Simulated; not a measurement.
# CsSnI3 (model cell, started as cubic perovskite with Sn in the octahedra), mode at q = (0, -0.5, -0.5) of 20.5i cm⁻¹, pattern of space group no. 127: energy from the parent against largest atomic shift, fitted and tested on a withheld row

System: CsSnI3 (model cell, started as cubic perovskite with Sn in the octahedra), mode at q = (0, -0.5, -0.5) of 20.5i cm⁻¹, pattern of space group no. 127, 2 Cs, 2 Sn and 6 I in the cell. Cell as run: a = 6.136, b = 8.677, c = 8.677 Å, angles 90.0, 90.0, 90.0°, 10 atoms. From the study “What CsSnI3 (model cell, started as cubic perovskite with Sn in the octahedra) distorts into”.

Method: DFT PBEsol, scalar-relativistic, plane waves, PAW; PAW set soft_1. Settings shared by all rows: cutoff 420 eV. Of the 4 patterns followed to their end from this parent, this one reaches the lowest energy. Another end point lies within 1 meV/atom; how such a difference moves with mesh and cutoff was not tested. Each path keeps the symmetry of its pattern, so a lower phase may lie along a pattern not tried.

Results; the value marked ? is withheld:

```
largest atomic shift (Å)  energy from the parent (meV/atom)
                       0                              0.000
                    0.04                             -0.057
                    0.08                             -0.227
                    0.14                                  ?
                    0.22                             -1.588
                    0.32                             -3.021
                    0.45                             -4.762
                     0.6                             -5.205
```

Choose a law, fit it, and give the withheld energy from the parent (largest atomic shift = 0.14 Å).

**Law.** Measured from the parent, where it is zero, the energy is expanded in even powers of the amplitude, as for a mode whose two signs are alike. In symbols, E = c2 u² + c4 u⁴ + c6 u⁶, with energy from the parent in meV/atom.

**Fit.** Least squares on 6 rows gives c2 = -35.8141, c4 = 62.5462 and c6 = -8.95726.

| largest atomic shift (Å) | computed | fit | computed − fit |
| --- | --- | --- | --- |
| 0.04 | -0.057 | -0.0571 | 0.0001 |
| 0.08 | -0.227 | -0.2267 | -0.0003 |
| 0.22 | -1.588 | -1.5879 | -0.0001 |
| 0.32 | -3.021 | -3.0211 | 0.0001 |
| 0.45 | -4.762 | -4.7619 | -0.0001 |
| 0.6 | -5.205 | -5.2050 | 0.0000 |

The quadratic term is negative, so the parent is unstable along this mode; the fit's minimum lies at u = 0.554 Å, 5.36 meV/atom down.

**Prediction.** At largest atomic shift = 0.14 Å the law predicts -0.6780 meV/atom. The computed value is -0.678 meV/atom, within one unit of its last digit of the prediction. The row lies between fitted rows, so this is an interpolation. The miss is of the size of the rounding of the printed values.

Measured cost of this study's runs, whether or not they are used above (PBEsol, CsSnI3, cutoff 420 eV), all on 8 threads of Arm Neoverse V2, shared host:

| run | atoms | k-mesh | q-mesh | runs | wall time |
| --- | --- | --- | --- | --- | --- |
| SCF | 5 | 4×4×4 | – | 1 | 1.1 s |
| cell relaxation | 5 | 6×6×6 | – | 2 | 5.6 to 7.7 s each |
| DFPT phonons | 5 | 6×6×6 | – | 1 | 43 s |
| DFPT phonons | 5 | 6×6×6 | 2×2×2 | 1 | 3.9 min |
| SCF | 10 | 6×4×4 | – | 8 | 7.3 to 8 s each |

[Logs are printed without paths, hosts, clocks, repeated set-up lines and the standing remarks that a program may print on its own settings, such as how far it seeks lower states.]

[Hosts, paths, dates, database ids (printed as entryN), source tags and the programs' standing remarks are cut or masked in the printed files.]
